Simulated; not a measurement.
Entries from a set of simulations; values are calculated unless marked as measured.

### Electron–phonon scattering in LiTi2 in the C11b ordering

It takes space group I4/mmm (No. 139, tetragonal). The conventional cell has a = 2.796 Å, b = 2.796 Å, c = 14.129 Å, α = 90.00°, β = 90.00°, γ = 90.00°. Nearest to Li lie 4 Li at 2.80 Å. Nearest to Ti lie 8 Ti at 2.75 to 2.80 Å. Farther neighbours are not listed.

| Quantity | Value |
| --- | --- |
| method | DFT PBE, scalar-relativistic, plane waves, PAW (and 1 further level or step) |
| program | unnamed code |
| settings of one run | cutoff 420 eV, 9×9×9 k-mesh, Methfessel-Paxton occupations, smearing width 0.2 eV, 12×12×12 scattering mesh, 3×3×3 q-mesh |
| cost | 8 runs, 29 min in all on 4 threads of Arm Neoverse V2, shared host (the runs of this entry) |
| notes | The structure was built from a prototype and need not be the compound’s stable phase. The program’s warnings: symmetry narrowed by fft grid. The structure is a hand-built model. In the run quoted no mode is imaginary at the wavevectors of the 3×3×3 mesh; wavevectors off that mesh are interpolated. Only scattering by harmonic phonons counts; impurities, grain boundaries and thermal expansion are left out. The structure was built by hand as an ordered model, and its stability against other phases was not tested. |
| run | PBE, q 3×3×3, k 9×9×9, scattering 12×12×12 |
| coupling constant λ | 0.292 |
| log mean phonon energy ħω_log | 16.6 meV |
| states at the Fermi level | 0.989 states/eV/spin/cell |
| resistivity at 300 K | 29.0, 29.0, 25.1 μΩ cm (xx, yy, zz) |
| Drude plasma energy | 3.27, 3.27, 3.75 eV (xx, yy, zz) |
| resistivity times mean free path | 17.2, 17.2, 13.4 × 10⁻¹⁶ Ω m² (xx, yy, zz) |
| Hall coefficient at 300 K | -33, -33, -31 (field along x, y, z) × 10⁻¹¹ m³/C |
| change between its two finest scattering meshes | λ 19 %, resistivity at 300 K 3 % |
| time of that run | 16 min |

On the last rung that gave a resistivity at the base settings (q 3×3×3, k 9×9×9, scattering 12×12×12), LiTi2 in the C11b ordering has λ = 0.29 and a phonon-limited resistivity of 27.7 μΩ cm at 300 K. Twice the integral of α²F/ω over this curve gives λ = 0.29, half of it from below 19.2 meV.

[Hosts, paths, dates, database ids (printed as entryN), source tags and the programs' standing remarks are cut or masked in the printed files.]
